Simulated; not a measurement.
Entries from a set of simulations; values are calculated unless marked as measured.

## C monolayer: from the cell to its phonons

The cell holds 2 atoms: 2 C. Cell: a = 2.459 Å, b = 2.459 Å, c = 23.800 Å, α = 90.0°, β = 90.0°, γ = 120.0°. Vacuum lies along c.

| Property | Result |
| --- | --- |
| method | DFT PBEsol, scalar-relativistic, plane waves, PAW |
| program | unnamed code |
| settings of one run | cutoff 420 eV, 21×21×1 k-mesh, 7×7×1 q-mesh, Methfessel-Paxton occupations, smearing width 0.15 eV |
| cost | 2 runs, 1.8 min in all on 8 threads of Arm Neoverse V1, shared host (the runs of this entry) |
| notes | Values taken over the cell’s volume include its vacuum. The program’s warnings: symmetry narrowed by fft grid. With no gap, or one that is small against the smearing, the frequencies hang on the k mesh and the smearing, most of all near Kohn anomalies. In a sheet or slab the interpolated bending branch near Γ is rough, since the rotational sum rule isn’t imposed. The starting cell was built on a prototype and not taken from a measurement. These are harmonic frequencies at zero temperature: anharmonic shifts, linewidths and thermal expansion are left out. |
| space group (within 0.01 Å) | P6/mmm |
| area per atom | 2.62 Å² |
| electronic character | no gap on this mesh |
| highest optical mode at the zone centre (no LO-TO term) | 1527 cm⁻¹ |
| lowest optical zone-centre mode | 877 cm⁻¹ |
| lowest mode on the q mesh (acoustic modes at Γ apart) | 52.1 cm⁻¹ |
| highest frequency on the path or at a solved wavevector | 1625 cm⁻¹ |
| zero-point energy per atom | 171 meV |
| heat capacity at 300 K | 8.69 J/(mol atoms K) |
| vibrational entropy at 300 K | 6.54 J/(mol atoms K) |
| imaginary modes on the 7×7×1 q mesh | none |

The structure is a minimum as far as tested: no mode is imaginary at the 8 irreducible wavevectors of the 7×7×1 mesh, and the softest away from the acoustic zeros lies at 52 cm⁻¹. The optical modes at Γ span 877 to 1527 cm⁻¹.

[Hosts, paths, dates, database ids (printed as entryN), source tags and the programs' standing remarks are cut or masked in the printed files.]
